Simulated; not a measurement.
**Screened interactions in MnS2 (1H sheet)**

Wanted: the parameters of a Hubbard-Kanamori model for MnS2 (1H sheet).

Main program and level: unnamed code; non-magnetic LDA, then constrained RPA, plane waves, PAW.

## Step 1: Set-up

The cell holds 3 atoms: 1 Mn and 2 S. Its edges and angles: a = 3.030 Å, b = 3.030 Å, c = 30.002 Å, α = 90.0°, β = 90.0°, γ = 120.0°. Vacuum lies along c.

The structure was relaxed with LDA. The structure was generated from a model, not taken from a measurement. The runs that relaxed it are not among those shown. The program's search for lower electronic states was switched off, so nothing shows that the state found is the lowest. The default PAW set here is soft_2. Its files were made with PBE. The Coulomb interaction is cut off across the vacuum.

## Step 2: LDA bands and orbital weights

This step: DFT, LDA, plane waves, PAW.

Input file input.yaml:

```yaml
crystal:
  lattice:
    - [-2.62371662, 1.5148035, 0.0]
    - [0.0, -3.029607, 0.0]
    - [0.0, 0.0, 30.0017365]
  atoms:
    - { symbol: Mn, position: [0.0, 0.0, 0.3131624804] }
    - { symbol: S, position: [0.3333333333, 0.6666666667, 0.3587671398] }
    - { symbol: S, position: [0.3333333333, 0.6666666667, 0.2675578209] }
  periodic: [true, true, false]
kpoints:
  mp_grid: { grid: [12, 12, 1] }
  band_path:
    path:
      - [0.0, 0.0, 0.0]
      - [0.5, 0.0, 0.0]
      - [0.33333333, 0.33333333, 0.0]
      - [0.0, 0.0, 0.0]
    npoints: 10
hamiltonian:
  xc: lda
scf:
  occupations: { method: gaussian, width: 0.08 }
  n_extra_bands: 19
  max_iter: 150
  lower_state_search: "off"
output:
  eigenvalues: true
  forces: true
  stress: true
  fatbands: true
  write_density: true
  write_potential: true
  elf: true
  volumetric_format: npy
```

Command:

```bash
$ dft run input.yaml --threads 4 --pin off --max-ram 14745MiB --backend cpu --events-out ev --progress --plain --runs-dir out
```

Numbers of over 12 decimals in the logs are rounded to 6 here.

What it wrote:

```text
scf.n_extra_bands = 19 over 14 filled bands (N_el = 27.0): the run solves 33 bands
Engine: dft, aarch64-unknown-linux-gnu
Pseudopotentials: kind: paw
Pseudopotential: Mn, paw, valence charge 15, recommended cutoff 420 eV (normal), Mn.paw
Pseudopotential: S, paw, valence charge 6, recommended cutoff 420 eV (normal), S.paw
Functional definition: SPW92
  exchange = slater_x
  correlation = pw_c
Crystal: 3 atoms, lattice volume = 238.479 Å³
Basis set: ecut = 420 eV, 4589 PW (Γ)
Bands: 33, of which v1, the nominal top of the filled ones, is band 14 counted from 1 (13 counted from 0)
Symmetry: 12 space group operations
Space group: P-6m2 (ITA 187), of the structure as read, at distance tolerance 6.2e-5 Å
k-points: 19 of 144 (time reversal used)
Non-local potential: Mn, projectors of the file, l = 0: 3, l = 1: 2, l = 2: 3, l = 3: 1
Non-local potential: S, projectors of the file, l = 0: 2, l = 1: 2, l = 2: 2
PAW form: soft (Blöchl's): semilocal exchange-correlation on the pseudo side does not see the compensation charge
PAW frozen core: Mn, regenerated for the run's functional, and the local potential with it (the file was generated under x = pbe(κ = 0.804, μ = 0.219515), c = pbe(β = 0.066725))
PAW frozen core: S, regenerated for the run's functional, and the local potential with it (the file was generated under x = pbe(κ = 0.804, μ = 0.219515), c = pbe(β = 0.066725))
PAW one-centre angular grid: Mn, 590 points (default); XC on 64 Gauss nodes
PAW one-centre angular grid: S, 110 points (default); XC on 64 Gauss nodes
Initial density: superposition of atomic densities (neutral atoms: chi_scale 0, normalization atom), corrected by the library's trained network
Initial wavefunctions: pseudopotential atomic-orbital guess
Functional: x = slater, c = lda
SCF iter   1: F=—  HF=-5581.946022 eV  |F-HF|=—  |Δ(HF+E_count)|=         —  Δρ=1.27e-2  dr2=6.85e-1  ethr=1.77e-3  ⟨swp⟩=11.9  Hψ=5181  notcnv=0  defer=133
preconditioner: auto → LDOS  [metal: Δε(μ)=0.013 eV  Ē_g=14.045 eV  σ=0.080 eV  W_gap=0.09  n_scr=18 (ndim 8)  ℏωp=10.5 eV  f_vac=0.775  D(μ)=3.03/eV (n_scr^D=14)  β→1.0]
SCF iter   2: F=—  HF=-5581.907408 eV  |F-HF|=—  |Δ(HF+E_count)|=   3.86e-2  Δρ=7.85e-3  dr2=1.56e-1  ethr=1.77e-3  ⟨swp⟩=2.5  Hψ=917  notcnv=0  defer=251
SCF iter   3: F=—  HF=-5581.882703 eV  |F-HF|=—  |Δ(HF+E_count)|=   2.47e-2  Δρ=1.63e-3  dr2=3.96e-3  ethr=5.77e-4  ⟨swp⟩=2.9  Hψ=669  notcnv=0  defer=251
SCF iter   4: F=—  HF=-5581.884342 eV  |F-HF|=—  |Δ(HF+E_count)|=   1.64e-3  Δρ=5.45e-4  dr2=3.76e-4  ethr=1.47e-5  ⟨swp⟩=3.4  Hψ=889  notcnv=0  defer=251
SCF iter   5: F=—  HF=-5581.884718 eV  |F-HF|=—  |Δ(HF+E_count)|=   3.76e-4  Δρ=1.57e-4  dr2=3.97e-5  ethr=1.39e-6  ⟨swp⟩=3.0  Hψ=765  notcnv=0  defer=251
SCF iter   6: F=—  HF=-5581.884824 eV  |F-HF|=—  |Δ(HF+E_count)|=   1.05e-4  Δρ=4.97e-5  dr2=4.55e-6  ethr=1.47e-7  ⟨swp⟩=3.5  Hψ=956  notcnv=0  defer=251
SCF iter   7: F=—  HF=-5581.884839 eV  |F-HF|=—  |Δ(HF+E_count)|=   1.48e-5  Δρ=9.32e-6  dr2=1.24e-7  ethr=1.68e-8  ⟨swp⟩=3.2  Hψ=675  notcnv=0  defer=251
SCF iter   8: F=-5581.884842 eV  HF=-5581.884842 eV  |F-HF|=2.27e-7  |Δ(HF+E_count)|=   2.99e-6  Δρ=1.99e-6  dr2=7.26e-9  ethr=3.70e-10  ⟨swp⟩=29.8  Hψ=8180  notcnv=0
SCF 1 converged in 8 iterations: F = -5581.884842 eV  dr2 = 7.26e-9
  greatest PAW one-centre occupation: 1.000 electrons in one spin orbital (limit 2), on the Mn atom at site 0 (counted from 0), in its partial waves of l = 1
NSCF: frozen V_eff on 31 k-points
WARN: The output density's exchange-correlation potential varies sharply where the density is thin. Do not read a vacuum level from v_tot or v_xc, or from such a field of the output density. On a cell that repeats whose density bears no net charge and no dipole along the vacuum's axis use v_es (v_loc + v_h of the components); under efield.dipole_correction with no amplitude use v_es + v_field, which holds any externa [...]
SCF converged after 8 iterations
Free energy (F): -5581.884842 eV
Harris-Foulkes:  -5581.884842 eV  (|F-HF|=2.27e-7)
Internal energy: -5581.876091 eV  (E = F + TS)
E sigma→0 (E₀):  -5581.880467 eV
Entropy (-TS):   -0.008750 eV (-2.917 meV/atom)
Fermi energy:    -5.090561 eV
--- Per-component energies (eV) ---
  E_band       = -697.267084
  E_kinetic    = 528.184284
  E_local      = -54820.462471  (includes V_loc(G=0)·N_el)
  E_nonlocal   = 301.436816
  E_hartree    = 26962.581561
  E_xc         = -308.787353
  E_vxc        = -325.161303  (∫ρ·V_xc dr)
  E_paw        = -2377.825552  (= ΣΔE_a)
  E_vpaw       = -306.415647  (= ΣTr[D̂ρ^β])
  E_aug_tail   = -0.000006  (compensation charges beyond the density's cutoff)
  E_ewald      = 24132.306282
  E_core_change = 0.690348  (= ΣΔE_core)
  E_smearing   = -0.008750  (= −TS)
  E_closure    = -0.000000  (closes the sum)
  Σ components = -5581.884842   (vs F -5581.884842, Δ=0.00e0)
--- Forces (eV/Å), atoms counted from 1 ---
  atom   1  Mn    -0.00000000     0.00000000    -0.00000000
  atom   2  S     -0.00000000    -0.00000000     0.01221265
  atom   3  S     -0.00000000    -0.00000000    -0.01221265
  max |Σ_I F_I| component: 1.48e-16 eV/Å
--- 2D stress c σ (N/m, compression-positive) ---
       -0.042437      -0.000000      -0.000000
        0.000000      -0.042437       0.000000
        0.000000       0.000000       0.000000
  P = ½ c Tr σ = -0.0424 N/m
--- Band table (eV; the first three rows and the last of 19) ---
  k-point 0: bands = [... 10 lower, -7.6875, -7.5608, -6.1529, -3.3441, -3.3441, -3.0817, -3.0817, -0.6385 (-0.6397°), ... 15 higher]
  k-point 1: bands = [... 10 lower, -7.8110, -7.1839, -6.1948, -3.6543, -3.4820, -3.2776, -3.2649, -0.4892 (-0.4904°), ... 15 higher]
  k-point 2: bands = [... 10 lower, -8.1174, -6.9742, -6.3792, -4.1910, -4.1047, -3.7520, -3.0853, -0.0900 (-0.0909°), ... 15 higher]
  k-point 18: bands = [... 10 lower, -9.6270, -7.6527, -6.4694, -5.6628, -4.2917, -4.1478, -2.5173, -0.0252, ... 15 higher]
  ° read free of the cell's end (the report's vacuum.weakly_bound_levels)
```

It took 16 s on 4 threads of Arm Neoverse V1, shared host; peak memory 0.57 GiB.

The column dr2 measures how far the density is from self-consistency, as an energy; F and HF (Harris–Foulkes) agree once it is small.

The electronic bands at the labelled points (eV, zero at the Fermi level):

| point | band 11 | band 12 | band 13 | band 14 | band 15 | band 16 | band 17 | band 18 |
| --- | --- | --- | --- | --- | --- | --- | --- | --- |
| Γ | -2.60 | -2.47 | -1.06 | 1.75 | 1.75 | 2.01 | 2.01 | 4.45 |
| halfway | -3.05 | -2.02 | -1.66 | 0.45 | 0.78 | 1.04 | 2.19 | 5.57 |
| M | -2.41 | -2.32 | -1.88 | -0.24 | 0.06 | 2.23 | 2.40 | 4.37 |
| halfway | -3.85 | -2.43 | -1.61 | -0.30 | 0.38 | 1.41 | 2.41 | 4.70 |
| K | -4.54 | -2.56 | -1.38 | -0.57 | 0.80 | 0.94 | 2.57 | 5.07 |
| halfway | -3.31 | -1.81 | -1.78 | 0.27 | 0.43 | 0.79 | 2.23 | 5.93 |
| Γ | -2.60 | -2.47 | -1.06 | 1.75 | 1.75 | 2.01 | 2.01 | 4.45 |

Of the projections kept (Mn 3d, S 3p), the largest for each band there; the rest of the weight can lie on other orbitals:

| point | band 11 | band 12 | band 13 | band 14 | band 15 | band 16 | band 17 | band 18 |
| --- | --- | --- | --- | --- | --- | --- | --- | --- |
| Γ | Mn 3d 0.74 | S 3p 0.98 | Mn 3d 0.75 | S 3p 0.75 | S 3p 0.75 | S 3p 0.69 | S 3p 0.69 | Mn 3d 0.02 |
| M | S 3p 0.65 | S 3p 0.79 | Mn 3d 0.63 | Mn 3d 0.81 | Mn 3d 0.87 | S 3p 0.46 | S 3p 0.58 | S 3p 0.09 |
| K | S 3p 0.97 | S 3p 0.52 | Mn 3d 0.89 | Mn 3d 0.89 | Mn 3d 0.73 | Mn 3d 0.56 | S 3p 0.47 | S 3p 0.02 |
| Γ | Mn 3d 0.74 | S 3p 0.98 | Mn 3d 0.75 | S 3p 0.75 | S 3p 0.75 | S 3p 0.69 | S 3p 0.69 | Mn 3d 0.02 |

Valence density in the ca plane at fractional y = 0.667, with atoms of S within 0.2 Å of it. It is the smooth field of the valence electrons, not physical close to the nuclei.

Values in units of 1e-1 e/Å³, 5 rows by 16 columns, each cell a mean:
```
0.0 0.0 0.0 0.0 0.0 0.1 0.6 2.3 4.9 3.8 1.8 0.3 0.0 0.0 0.0 0.0
0.0 0.0 0.0 0.0 0.0 0.1 1.4 5.0 4.5 4.7 4.1 0.7 0.0 0.0 0.0 0.0
0.0 0.0 0.0 0.0 0.0 0.2 4.6 9.4 5.7 7.8 9.0 2.0 0.1 0.0 0.0 0.0
0.0 0.0 0.0 0.0 0.0 0.2 5.5 8.2 6.1 7.9 8.5 2.5 0.1 0.0 0.0 0.0
0.0 0.0 0.0 0.0 0.0 0.1 2.3 7.5 4.8 6.0 6.5 1.1 0.0 0.0 0.0 0.0
```
Columns run along c (16.0 Å, from fractional 0.02 to 0.56 of the cell), rows up along a (3.0 Å). Atoms in or near the plane, at fractional coordinates: S at (0.36, 0.33), S at (0.27, 0.33).

ELF in the ca plane at fractional y = 0.667, with atoms of S within 0.2 Å of it. It is the smooth field of the valence electrons, not physical close to the nuclei.

Ten even steps from '0' (0.00) to '9' (0.95), each cell a mean:
```
00000000000000000112332121233210000000000000
00000000000000000012321121232110000000000000
00000000000000012467774212677764200000000000
00000000000000147898787425887998631000000000
00000000000001368997147426623899852000000000
00000000000001368996136426612899852000000000
00000000000000247998777425877998631000000000
00000000000000013577875213688765210000000000
```
Columns run along c (16.0 Å, from fractional 0.02 to 0.56 of the cell), rows up along a (3.0 Å). Atoms in or near the plane, at fractional coordinates: S at (0.36, 0.33), S at (0.27, 0.33).

## Step 3: Constrained RPA: Mn d + anion p, bands v8 to c3, 6×6×1 mesh, medium accuracy

Constrained RPA screens the interaction with every transition except those inside the target bands, which a later many-body model would treat itself.

This step: constrained RPA on LDA, plane waves, PAW.

input.yaml, the sections that differ from step 2:

```yaml
kpoints:
  mp_grid: { grid: [12, 12, 1] }
output:
  crpa:
    kmesh: [6, 6, 1]
    target_bands: [v8, c3]
    projections: [{ species: Mn, l: d, shell: 3 }, { species: S, l: p, shell: 3 }]
  local_orbitals:
    kmesh: [12, 12, 1]
    orbitals: [{ species: Mn, l: d, shell: 3 }, { species: S, l: p, shell: 3 }]
    window: { bands: [v8, c3] }
    seedname: lo
# crystal, hamiltonian, scf: as in step 2
```

What it wrote:

```text
[...]
Crystal: 3 atoms, lattice volume = 238.479 Å³
Basis set: ecut = 420 eV, 4589 PW (Γ)
Bands: 33, of which v1, the nominal top of the filled ones, is band 14 counted from 1 (13 counted from 0)
Symmetry: 12 space group operations
[...]
k-points: 19 of 144 (time reversal used)
[...]
SCF iter   1: F=—  HF=-5581.946090 eV  |F-HF|=—  |Δ(HF+E_count)|=         —  Δρ=1.27e-2  dr2=6.85e-1  ethr=1.77e-3  ⟨swp⟩=11.9  Hψ=5181  notcnv=0  defer=133
[...]
SCF iter   8: F=-5581.884842 eV  HF=-5581.884842 eV  |F-HF|=2.27e-7  |Δ(HF+E_count)|=   2.99e-6  Δρ=1.95e-6  dr2=7.59e-9  ethr=3.70e-10  ⟨swp⟩=18.5  Hψ=5795  notcnv=0
SCF 1 converged in 8 iterations: F = -5581.884842 eV  dr2 = 7.59e-9
[...]
NSCF: frozen V_eff on 22 k-points
[...]
cRPA screening: q 1/36
cRPA screening: q 2/36
cRPA screening: q 4/36 (q-point 3)
cRPA screening: q 6/36 (q-point 4)
cRPA screening: q 7/36
cRPA screening: q 11/36 (q-point 8)
cRPA screening: q 15/36 (q-point 9)
cRPA screening: q 19/36 (q-point 13)
cRPA screening: q 23/36 (q-point 14)
cRPA screening: q 27/36 (q-point 15)
cRPA screening: q 29/36 (q-point 18)
cRPA screening: q 31/36 (q-point 19)
cRPA screening: q 33/36 (q-point 20)
SCF converged after 8 iterations
Free energy (F): -5581.884842 eV
[...]
Internal energy: -5581.876091 eV  (E = F + TS)
E sigma→0 (E₀):  -5581.880467 eV
Entropy (-TS):   -0.008750 eV (-2.917 meV/atom)
Fermi energy:    -5.090561 eV
[...]
--- Band table (eV; the first three rows and the last of 19) ---
  k-point 0: bands = [... 10 lower, -7.6875, -7.5608, -6.1529, -3.3441, -3.3441, -3.0817, -3.0817, -0.6385, ... 15 higher]
  k-point 1: bands = [... 10 lower, -7.8110, -7.1839, -6.1948, -3.6543, -3.4820, -3.2776, -3.2649, -0.4892, ... 15 higher]
  k-point 2: bands = [... 10 lower, -8.1174, -6.9742, -6.3792, -4.1910, -4.1047, -3.7520, -3.0853, -0.0900, ... 15 higher]
  k-point 18: bands = [... 10 lower, -9.6270, -7.6527, -6.4694, -5.6628, -4.2917, -4.1478, -2.5173, -0.0252, ... 15 higher]
  the weakly bound empty levels are not read free of the cell's end (no_gap_told)
--- cRPA (band scheme, projected local orbitals): target bands 7..17 (1-based), 11 Wannier function(s), 6×6×1 mesh, 34 bands' worth read of 39 solved, ecut_chi 136.0 eV, v(q+G=0) probe_charge, pair densities all_electron ---
  χ-basis size per q: N_G = 821..876
  window electrons = 15.0000, filled by tetrahedron_uncorrected; constrained ε̄⁻¹(q = 0, 0) head = 0.819612; min gauge Gram eig = 0.7406
  Kanamori averages over each shell's own Wannier functions (sites counted from 0, functions from 1):
  Each shell's averages of U are screened by what lies outside the whole window alone: parameters of one model of all the shells.
    Site 0, 3D, 5 of 5 d orbitals (Wannier functions 1, 2, 3, 4, 5; wannier90's mr 1, 2, 3, 4, 5):
      screened: U = 8.4524 eV, U' = 7.3120 eV, J = 0.5688 eV
      screened, to within: U = 2.1e-2 eV, U' = 2.1e-2 eV, J = 9.0e-4 eV
      bare: V = 20.5705 eV, V' = 19.1640 eV, J = 0.7004 eV
    Site 1, 3P, 3 of 3 p orbitals (Wannier functions 6, 7, 8; wannier90's mr 1, 2, 3):
      screened: U = 6.7483 eV, U' = 5.8123 eV, J = 0.4698 eV
      screened, to within: U = 1.6e-2 eV, U' = 1.6e-2 eV, J = 7.2e-4 eV
      bare: V = 12.6394 eV, V' = 11.2451 eV, J = 0.6989 eV
    Site 2, 3P, 3 of 3 p orbitals (Wannier functions 9, 10, 11; wannier90's mr 1, 2, 3):
      screened: U = 6.7483 eV, U' = 5.8123 eV, J = 0.4698 eV
      screened, to within: U = 1.6e-2 eV, U' = 1.6e-2 eV, J = 7.2e-4 eV
      bare: V = 12.6394 eV, V' = 11.2451 eV, J = 0.6989 eV
  Hermiticity witness max|P − P†| over intra, direct and exchange elements: 1.24e-14 eV (screened), 3.55e-15 eV (bare)
  Reality witness max|Im| over intra, direct and exchange elements: 9.46e-9 eV (screened), 7.65e-12 eV (bare)
```

It took 10 min on 4 threads; peak memory 1.9 GiB.

Numbers from this step:

```yaml
u: 8.452 eV
u_prime_inter_orbital: 7.312 eV
j: 0.5688 eV
bare_v: 20.57 eV
bare_j: 0.7004 eV
stated_bound_on_u: 0.02074 eV
u_over_bare_v: 0.4109
electrons_in_the_window: 15
head_of_the_constrained_inverse_dielectric_matrix: 0.8196
least_eigenvalue_of_the_projection_s_overlap: 0.7406
target_functions: 11
bands_in_the_sums: 34
r_m_s_miss_of_the_model_bands: 3.47e-4 eV
width_of_the_target_bands: 10.20 eV
weight_of_the_projected_orbitals_in_the_window: 0.9478
```

On the Mn d shell, screening brings the on-site interaction from 20.6 eV down to U = 8.45 eV.

(Continued in part 2 of 2.)

[Paths, hosts, dates, memory and timing lines, banners, echoed tables and standing remarks are left out of the program output.]

[Logs are printed without paths, hosts, clocks, repeated set-up lines and the standing remarks that a program may print on its own settings, such as how far it seeks lower states.]

[Runs of the session that timed out or met a known fault of the program may be left out.]

[Hosts, paths, dates, database ids (printed as entryN), source tags and the programs' standing remarks are cut or masked in the printed files.]
